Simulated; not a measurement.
**I(V) of Al(100) / 3.5 Å vacuum / Fe(100)**

Wanted: I(V), the biased transmission and the potential profile of Al(100) / 3.5 Å vacuum / Fe(100).

Program: an electronic-structure code. Level of theory: plane-wave DFT, PBE, PAW files, collinear spin; density and current solved under bias between two reservoirs (Landauer), atoms on ideal sites; PAW set soft_1. Results are calculated unless marked as measured.

**1. The structure**

The cell holds 29 atoms: 12 Al and 17 Fe. Its edges and angles: a = 2.862 Å, b = 2.862 Å, c = 62.762 Å, α = 90.0°, β = 90.0°, γ = 90.0°. It derives from Al and Fe. Regions: left lead, 12 atoms (12 Al); right lead, 17 atoms (17 Fe). Vacuum lies along c.

**2. The bias sweep**

The density is solved on a 7×7 mesh with one point along the slab's normal, since vacuum closes the cell; the transmission takes a finer 14×14 mesh, because tunnelling weighs small parts of the zone. The current is taken at 300 K, and the energy step of 0.036 eV resolves that Fermi function; the density is filled with the wider smearing of 0.1 eV, which the coarser mesh needs. The outer part of each lead acts as a reservoir. Both signs of the bias are run because the two electrodes differ.

File input.yaml:

```yaml
crystal:
  lattice:
    - [2.862347037, 0.0, 0.0]
    - [0.0, 2.862347037, 0.0]
    - [0.0, 0.0, 62.7624270895]
  atoms:
    - { symbol: Al, position: [0.0, 0.0, 0.111531697] }
    - { symbol: Al, position: [0.5, 0.5, 0.1437800515] }
    - { symbol: Al, position: [0.0, 0.0, 0.176028406] }
    - { symbol: Al, position: [0.5, 0.5, 0.2082767606] }
    - { symbol: Al, position: [0.0, 0.0, 0.2405251151] }
    - { symbol: Al, position: [0.5, 0.5, 0.2727734696] }
    - { symbol: Al, position: [0.0, 0.0, 0.3050218242] }
    - { symbol: Al, position: [0.5, 0.5, 0.3372701787] }
    - { symbol: Al, position: [0.0, 0.0, 0.3695185332] }
    - { symbol: Al, position: [0.5, 0.5, 0.4017668878] }
    - { symbol: Al, position: [0.0, 0.0, 0.4340152423] }
    - { symbol: Al, position: [0.5, 0.5, 0.4662635968] }
    - { symbol: Fe, position: [0.5, 0.5, 0.5220294453], spin: 3.0 }
    - { symbol: Fe, position: [0.0, 0.0, 0.5449318739], spin: 3.0 }
    - { symbol: Fe, position: [0.5, 0.5, 0.5678343025], spin: 3.0 }
    - { symbol: Fe, position: [0.0, 0.0, 0.5907367311], spin: 3.0 }
    - { symbol: Fe, position: [0.5, 0.5, 0.6136391597], spin: 3.0 }
    - { symbol: Fe, position: [0.0, 0.0, 0.6365415883], spin: 3.0 }
    - { symbol: Fe, position: [0.5, 0.5, 0.659444017], spin: 3.0 }
    - { symbol: Fe, position: [0.0, 0.0, 0.6823464456], spin: 3.0 }
    - { symbol: Fe, position: [0.5, 0.5, 0.7052488742], spin: 3.0 }
    - { symbol: Fe, position: [0.0, 0.0, 0.7281513028], spin: 3.0 }
    - { symbol: Fe, position: [0.5, 0.5, 0.7510537314], spin: 3.0 }
    - { symbol: Fe, position: [0.0, 0.0, 0.77395616], spin: 3.0 }
    - { symbol: Fe, position: [0.5, 0.5, 0.7968585886], spin: 3.0 }
    - { symbol: Fe, position: [0.0, 0.0, 0.8197610172], spin: 3.0 }
    - { symbol: Fe, position: [0.5, 0.5, 0.8426634458], spin: 3.0 }
    - { symbol: Fe, position: [0.0, 0.0, 0.8655658744], spin: 3.0 }
    - { symbol: Fe, position: [0.5, 0.5, 0.888468303], spin: 3.0 }
magnetization:
  spin_polarized: true
kpoints:
  mp_grid: { grid: [7, 7, 1] }
hamiltonian:
  xc: pbe
  pseudopotentials: { kind: paw, paw: { folder: soft_1 } }
scf:
  occupations: { method: fermi_dirac, width: 0.1 }
  max_iter: 80
output:
  current_voltage:
    leads: [[5, 7], [19, 21]]
    bias: [0.8, -0.8, 1.6, -1.6]
    kmesh: [14, 14]
    de: 0.036
    electrode_ends: [11, 12]
  write_potential: true
  write_density: true
  volumetric_format: npy
  elf: true
```

Run with:

```
dft run input.yaml --threads 4 --pin off --max-ram 15360MiB --backend cpu --events-out ev --progress --plain --runs-dir out
```

Numbers of over 12 decimals in the logs are rounded to 6 here.

The program printed:

```text
Engine: dft, x86_64-unknown-linux-gnu
Pseudopotentials: kind: paw
Pseudopotential: Al, paw, valence charge 3, recommended cutoff 420 eV (normal), soft_1/Al.paw
Pseudopotential: Fe, paw, valence charge 16, recommended cutoff 420 eV (normal), soft_1/Fe.paw
Functional definition: PBE
  parameter kappa = 0.804
  parameter beta = 0.066725
  exchange = pbe_x(kappa = kappa, mu = beta*pi^2/3)
  correlation = pbe_c(beta = beta)
Crystal: 29 atoms, lattice volume = 514.214 Å³
Basis set: ecut = 420 eV, 10061 PW (Γ)
Bands: 216, of which v1, the nominal top of the filled ones, is band 154 counted from 1 (153 counted from 0)
Symmetry: 8 space group operations
Space group: P4mm (ITA 99), of the structure as read, at distance tolerance 8.0e-5 Å
Magnetic group: BNS 99.163 (UNI 823), of the structure as read, at distance tolerance 8.0e-5 Å
k-points: 10 of 49
Non-local potential: Al, projectors of the file, l = 0: 2, l = 1: 2, l = 2: 1
Non-local potential: Fe, projectors of the file, l = 0: 3, l = 1: 2, l = 2: 3, l = 3: 1
PAW form: soft (Blöchl's): semilocal exchange-correlation on the pseudo side does not see the compensation charge
PAW one-centre angular grid: Al, 110 points (default); XC on 64 Gauss nodes
PAW one-centre angular grid: Fe, 590 points (default); XC on 64 Gauss nodes
Initial density: superposition of atomic densities (neutral atoms: chi_scale 0, normalization atom)
Starting moments: Σ|m| = 51 μB on 17 of 29 sites
Initial wavefunctions: pseudopotential atomic-orbital guess
Functional: x = pbe(κ = 0.804, μ = 0.219515), c = pbe(β = 0.066725)
SCF iter   1: F=—  HF=-82612.429212 eV  |F-HF|=—  |Δ(HF+E_count)|=         —  Δρ=4.41e-2 (↑4.41e-2 ↓3.65e-2)  dr2=4.54e2  dr2_m=4.89e0  M=41.128 μB ∫|m|=41.727 μB  β_m=0.30  ethr=3.10e-3  ⟨swp⟩=7.8  Hψ=19161  notcnv=0  defer=128
Mixer restart at iter 1: flushing history
preconditioner: auto → LDOS  [metal: Δε(μ)=0.009 eV  Ē_g=6.279 eV  σ=0.100 eV  W_gap=0.02  n_scr=150 (ndim 8)  ℏωp=21.5 eV  f_vac=0.173  D(μ)=19.06/eV (n_scr^D=158)]
spin=Collinear: LDOS preconditioning applied to the charge; magnetization (m = ρ↑ − ρ↓) channel mixes plain (no charge-response kernel on spin).
SCF iter   2: F=—  HF=-82605.489444 eV  |F-HF|=—  |Δ(HF+E_count)|=    6.94e0  Δρ=2.30e-2 (↑1.29e-2 ↓2.30e-2)  dr2=6.11e1  dr2_m=1.14e0  M=42.091 μB ∫|m|=43.151 μB  β_m=0.34  ethr=3.10e-3  ⟨swp⟩=2.6  Hψ=7431  notcnv=0  defer=359
SCF iter   3: F=—  HF=-82611.823980 eV  |F-HF|=—  |Δ(HF+E_count)|=    6.33e0  Δρ=1.34e-2 (↑1.34e-2 ↓1.30e-2)  dr2=8.64e0  dr2_m=7.32e-1  M=40.664 μB ∫|m|=42.031 μB  β_m=0.37  ethr=3.10e-3  ⟨swp⟩=2.1  Hψ=5670  notcnv=0  defer=412
[...]
SCF converged after 18 iterations
Magnetization: 40.1926 μB (174.0963 up, 133.9037 down)
Absolute magnetization: 42.2618 μB (∫|ρ↑−ρ↓|, with the PAW one-centre terms)
Spin contamination: 0.9934 ħ² per cell (⟨S²⟩ above its minimum at these occupations)
Per-site moments (μB) at R_I (Å): [(2.1610712984731054e-5, 1.180718), (2.5668355689737713e-5, 1.180718), (-0.000220899, 1.180718), (-0.000235947, 1.180718), (-0.000601149, 1.180718), (-0.000862317, 1.180718), (-0.000859626, 1.180718), (-0.00141391, 1.180718), (-0.000667421, 1.180718), (-3.1382524577430836e-5, 1.180718), (-0.000895539, 1.180718), (-0.00494608, 1.180718), (2.981877, 1.024020), (2.413161, 1.024020), (2. [...]
Free energy (F): -82615.453081 eV
Harris-Foulkes:  -82615.453081 eV  (|F-HF|=7.80e-8)
Internal energy: -82614.716343 eV  (E = F + TS)
E sigma→0 (E₀):  -82615.084712 eV
Entropy (-TS):   -0.736738 eV (-25.405 meV/atom)
Fermi energy:    9.083614 eV
--- Per-component energies (eV) ---
  E_band       = -5983.454842
  E_kinetic    = 5859.515797
  E_local      = -2587972.194739  (includes V_loc(G=0)·N_el)
  E_nonlocal   = 5050.564616
  E_hartree    = 1289701.571572
  E_xc         = -2319.713956
  E_vxc        = -2747.945937  (∫ρ·V_xc dr)
  E_paw        = -29129.389908  (= ΣΔE_a)
  E_vpaw       = -5575.925185  (= ΣTr[D̂ρ^β])
  E_aug_tail   = -0.018138  (compensation charges beyond the density's cutoff)
  E_ewald      = 1236194.948413
  E_smearing   = -0.736738  (= −TS)
  E_closure    = -0.000000  (closes the sum)
  Σ components = -82615.453081   (vs F -82615.453081, Δ=0.00e0)
--- Band table (eV; the first three rows and the last of 20) ---
  k-point 0 ↑: bands = [... 150 lower, 8.0263, 8.0597, 8.0771, 8.1129, 8.1645, 8.1645, 8.1930, 8.2868, ... 58 higher]
  k-point 1 ↑: bands = [... 150 lower, 8.0291, 8.0334, 8.0519, 8.0552, 8.0556, 8.1333, 8.1761, 8.2624, ... 58 higher]
  k-point 2 ↑: bands = [... 150 lower, 7.8676, 7.8716, 7.8776, 7.9315, 7.9356, 8.0060, 8.0393, 8.0522, ... 58 higher]
  k-point 9 ↓: bands = [... 150 lower, 10.5489, 10.5539, 10.5816, 10.6216, 10.6378, 10.6845, 10.7079, 10.7298, ... 58 higher]
--- Current–voltage curve ---
  leads      : [5, 7] from 7.00 to 29.26 and [19, 21] from 32.76 to 55.76 Å, reservoirs outside 21.17 and 41.13
  electrodes : end at 29.26 and 32.76 Å
  density    : 259 bands, filled at a thermal energy of 1.000e-1 eV; current at 300 K
  bias (V)   current (A)   every other point   every other energy   edges, levels   drop (V)   electrons moved   misfit (meV)   iterations
        +0      0.0000e0            0.0000e0             0.0000e0        0.0000e0     +0.000            0.00e0           48.0   16
      +0.8     1.2705e-5           1.2417e-5            1.2694e-5       2.1960e-8     +0.704           6.15e-3           50.5   21
      -0.8    -1.5385e-5          -1.7146e-5           -1.5374e-5       2.0038e-8     -0.624          -1.16e-2           67.2   18
      +1.6     3.0140e-5           2.8907e-5            3.0133e-5       1.5543e-7     +1.365           7.23e-3           57.2   33
      -1.6    -3.0186e-5          -3.0812e-5           -3.0214e-5       4.8850e-7     -1.227          -2.61e-2           84.6   20
  At 0 V the conductance is 1.6726e-5 S, 2.0415e14 S/m².
```

Run time: 31 min. Hardware: 4 threads of Intel Xeon Platinum 8375C at 2.90GHz (Ice Lake), shared host; peak memory 4.7 GiB; 1.9 h of CPU time.

Numbers from this step:

```yaml
free_energy: -82615.4531 eV
energy_at_zero_smearing: -82615.0847 eV
fermi_energy: 9.084 eV
magnetization: 40.19 μB
absolute_magnetization: 42.26 μB
conductance_at_0_v: 2.04e14 S/m²
conductance_at_0_v_per_cell: 0.2159 G₀
current_at_0p8_v: 1.27e-5 A
voltage_drop_at_0p8_v: 0.7037 V
current_at_minus_0p8_v: -1.54e-5 A
voltage_drop_at_minus_0p8_v: -0.6239 V
current_at_1p6_v: 3.01e-5 A
voltage_drop_at_1p6_v: 1.365 V
current_at_minus_1p6_v: -3.02e-5 A
voltage_drop_at_minus_1p6_v: -1.227 V
cell_area: 8.193 Å²
```

Cell area 8.193 Å². Current through one cell against bias:

```csv
bias (V),I (μA),current ampere up (μA),current_ampere down (μA)
-1.60,-30.2,-19.0,-11.2
-0.80,-15.4,-9.77,-5.62
0.00,0,0,0
0.80,12.7,9.32,3.38
1.60,30.1,17.2,12.9
```

Curves for up to five of the biases; the window between the two Fermi levels is ±V/2. Table of transmission per spin, zone mean, spin up by energy, zero at the mean Fermi level; read off at these points:

```csv
energy (eV),0 V,0.8 V,-0.8 V,1.6 V,-1.6 V
-1.00,-,-,-,0.196,0.139
-0.94,-,-,-,0.201,0.153
-0.90,-,-,-,0.200,0.149
-0.80,-,-,-,0.149,0.176
-0.70,-,-,-,0.206,0.172
-0.60,-,0.224,0.189,0.198,0.151
-0.50,-,0.239,0.214,0.206,0.190
-0.40,-,0.238,0.244,0.216,0.302
-0.30,-,0.251,0.241,0.229,0.269
-0.20,0.267,0.270,0.283,0.253,0.306
-0.10,0.282,0.284,0.326,0.258,0.322
-0.07,0.294,0.295,0.305,0.266,0.325
0.00,0.300,0.312,0.319,0.276,0.322
0.10,0.331,0.320,0.343,0.301,0.337
0.20,0.364,0.319,0.346,0.317,0.344
0.22,0.371,0.325,0.350,0.315,0.328
0.30,-,0.344,0.364,0.339,0.365
0.40,-,0.374,0.388,0.343,0.383
0.50,-,0.395,0.404,0.331,0.397
0.60,-,0.383,0.430,0.345,0.405
0.70,-,-,-,0.369,0.410
0.80,-,-,-,0.396,0.396
0.90,-,-,-,0.368,0.437
1.00,-,-,-,0.389,0.474
```

Curves for up to five of the biases; the window between the two Fermi levels is ±V/2. Transmission per spin, zone mean, spin down against energy, zero at the mean Fermi level; read off at these points:

```csv
energy (eV),0 V,0.8 V,-0.8 V,1.6 V,-1.6 V
-1.00,-,-,-,0.0968,0.0399
-0.90,-,-,-,0.0766,0.127
-0.80,-,-,-,0.0639,0.103
-0.70,-,-,-,0.0562,0.141
-0.60,-,0.101,0.142,0.0552,0.131
-0.50,-,0.0938,0.156,0.0613,0.124
-0.40,-,0.0984,0.209,0.0786,0.146
-0.30,-,0.0815,0.228,0.0531,0.191
-0.25,0.163,0.0697,0.241,0.0595,0.196
-0.20,0.141,0.0895,0.232,0.0826,0.218
-0.10,0.0996,0.124,0.210,0.142,0.220
-0.04,0.0993,0.146,0.209,0.146,0.234
0.00,0.130,0.141,0.211,0.188,0.213
0.10,0.173,0.0853,0.156,0.261,0.235
0.20,0.108,0.0954,0.112,0.364,0.259
0.30,-,0.134,0.146,0.352,0.248
0.32,-,0.138,0.158,0.352,0.233
0.40,-,0.162,0.0921,0.362,0.194
0.50,-,0.208,0.139,0.390,0.159
0.58,-,0.229,0.139,0.403,0.139
0.60,-,0.232,0.139,0.372,0.148
0.70,-,-,-,0.361,0.157
0.80,-,-,-,0.291,0.139
0.90,-,-,-,0.200,0.155
1.00,-,-,-,0.266,0.174
```

Table of open channels of the leads at 0 V, zone mean by energy, zero at the Fermi level:

```csv
energy (eV),channels left up,channels_left down,channels right up,channels_right down
-0.288,1.62,1.62,2.17,1.30
-0.252,1.54,1.54,2.21,1.13
-0.216,1.56,1.56,2.17,1.03
-0.180,1.56,1.56,2.11,1.01
-0.144,1.60,1.60,2.13,1.01
-0.108,1.62,1.62,2.01,0.949
-0.072,1.66,1.66,1.99,0.949
-0.036,1.60,1.64,2.03,0.949
0.000,1.70,1.70,2.01,1.01
0.036,1.58,1.58,2.01,0.949
0.072,1.62,1.62,1.78,0.918
0.108,1.70,1.70,1.59,0.827
0.144,1.68,1.68,1.32,0.765
0.180,1.67,1.67,1.22,0.827
0.216,1.67,1.71,1.26,0.847
0.252,1.63,1.63,1.16,0.867
0.288,1.63,1.63,1.12,0.888
```

Table of Hartree potential energy less that at 0 V, planar mean by z:

```csv
z (Å),0.8 V (eV),-0.8 V (eV),1.6 V (eV),-1.6 V (eV)
0.0,-0.00936,-0.00685,-0.00918,-0.00534
2.5,0.178,-0.203,0.365,-0.396
5.0,0.355,-0.370,0.716,-0.737
7.5,0.393,-0.384,0.794,-0.772
10.0,0.384,-0.371,0.774,-0.747
12.5,0.379,-0.376,0.762,-0.749
15.0,0.364,-0.361,0.725,-0.723
17.5,0.348,-0.335,0.681,-0.672
20.0,0.336,-0.314,0.660,-0.634
22.5,0.334,-0.315,0.653,-0.637
25.0,0.330,-0.306,0.647,-0.606
27.5,0.308,-0.291,0.592,-0.586
30.0,0.287,-0.258,0.506,-0.517
32.5,-0.0631,0.235,-0.252,0.555
35.0,-0.268,0.235,-0.549,0.432
37.5,-0.364,0.290,-0.719,0.531
40.0,-0.374,0.317,-0.717,0.604
42.5,-0.377,0.330,-0.723,0.643
45.0,-0.377,0.351,-0.733,0.700
47.5,-0.389,0.379,-0.767,0.766
50.0,-0.398,0.397,-0.788,0.799
52.5,-0.404,0.404,-0.800,0.810
55.0,-0.407,0.406,-0.806,0.813
57.5,-0.387,0.386,-0.762,0.776
60.0,-0.216,0.210,-0.421,0.426
62.5,-0.0290,0.0138,-0.0484,0.0357
```

Spin density in the ca plane at fractional y = 0.500, with atoms of Al and Fe within 0.2 Å of it.

Ten even steps from '0' (0.0 e/Å³) to '9' (4.9 e/Å³), each cell a mean:
```
00000000000000000000000000000000000000000000
00000000000000000000000000000000000000000000
00000000000000000000000000341000003310000033
00000000000000000000000001793000026720000267
00000000000000000000000001572000015510000155
00000000000000000000000000110000001100000011
00000000000000000000000000000000000000000000
00000000000000000000000000000000000000000000
```
Columns run along c (16.0 Å, from fractional 0.37 to 0.62 of the cell), rows up along a (2.9 Å). Atoms in or near the plane, at fractional coordinates: Al at (0.40, 0.50), Al at (0.47, 0.50), Fe at (0.52, 0.50), Fe at (0.57, 0.50), Fe at (0.61, 0.50).

Electrostatic potential energy in the ca plane at fractional y = 0.500, with atoms of Al and Fe within 0.2 Å of it. With pseudopotentials it is smooth inside the atoms' cores, unlike the true potential.

Ten even steps from '0' (-47 eV) to '9' (12 eV), each cell a mean:
```
99999889999999999889999999999999999999999999
99998767899999987678999997557999975579999755
99987787789999877877899984103799841137998411
99986998689999868996899972001699720016997200
99986897789999868986899973001699820027997200
99997666799999976767999986325899963358998633
99998878999999998789999999888999998889999988
99999999999999999999999999999999999999999999
```
Columns run along c (16.0 Å, from fractional 0.37 to 0.62 of the cell; values clipped at the 3rd and 97th percentile), rows up along a (2.9 Å). Atoms in or near the plane, at fractional coordinates: Al at (0.40, 0.50), Al at (0.47, 0.50), Fe at (0.52, 0.50), Fe at (0.57, 0.50), Fe at (0.61, 0.50).

ELF in the ca plane at fractional y = 0.500, with atoms of Al and Fe within 0.2 Å of it. It is the smooth field of the valence electrons, not physical close to the nuclei.

Ten even steps from '0' (0.06) to '9' (0.84), each cell a mean:
```
66667777666666677887531111123433332123333311
45567546765555676678741101121233211112332111
33465101554334551127862112563133125531331355
22352030353223420516972114895122149951221499
22453010453223530116962113784122137841221378
44566324664444564358852101332133213321332233
56667767766666677888631110112333321113333211
77666777666776667887521111234433333333333333
```
Columns run along c (16.0 Å, from fractional 0.37 to 0.62 of the cell), rows up along a (2.9 Å). Atoms in or near the plane, at fractional coordinates: Al at (0.40, 0.50), Al at (0.47, 0.50), Fe at (0.52, 0.50), Fe at (0.57, 0.50), Fe at (0.61, 0.50).

The biased cycles converged, and the potential of a lead differs from one period to the next by at most 85 meV, more than the few hundredths of an eV wanted.

By hand: at 1.6 V the transmission averages 0.244 per spin between −V/2 and V/2, so I ≈ G0 T V = 7.748×10⁻⁵ S × 0.244 × 1.6 V = 3.0e-5 A, against 3.0e-5 A from the program's sum.

**3. Differences of the sweep**

This step: plane-wave DFT, PBE, PAW files, collinear spin; density and current solved under bias between two reservoirs (Landauer), differences of the sweep; PAW set soft_1.

dI/dV by differences against bias:

```csv
bias (V),dI/dV by differences (G0 a cell)
-1.200,0.239
-0.400,0.248
0.400,0.205
1.200,0.281
```

Rectification, by row:

```csv
|V| (V),I(+V) / |I(-V)|
0.8,0.8258
1.6,0.9985
```

**4. What came out**

| Property | Result |
| --- | --- |
| conductance at 0 V | 2.0e14 S/m² |
| current density at -1.6 V | -3.68e14 A/m² |
| current density at -0.8 V | -1.88e14 A/m² |
| current density at 0.8 V | 1.55e14 A/m² |
| current density at 1.6 V | 3.68e14 A/m² |
| voltage drop at 1.6 V | 1.37 V |

The junction passes 3.7e14 A/m² at 1.6 V and has a conductance of 2.0e14 S/m² at 0 V. With 0.22 G0 per surface cell the junction lies between tunnelling and contact. 85.3 % of the bias falls between the cuts in the two leads at 1.6 V, the rest at the reservoirs. From 0.8 to 1.6 V in size, I/V changes by a factor of 1.2 on the positive branch (superlinear) and 0.98 on the negative one (near linear). At ±1.6 V the two directions differ by 0.15 % (6.6 % on the half mesh), too little to show a rectification. The leads' potential fails to repeat by up to 85 meV, more than the few hundredths of an eV wanted. On every other k-point the current differs by up to 11 % (at -0.8 V), so the mesh isn't converged. One magnetic start was tried, and the two spins conduct in parallel without mixing.

[Logs are printed without paths, hosts, clocks, repeated set-up lines and the standing remarks that a program may print on its own settings, such as how far it seeks lower states.]

[Hosts, paths, dates, database ids (printed as entryN), source tags and the programs' standing remarks are cut or masked in the printed files.]
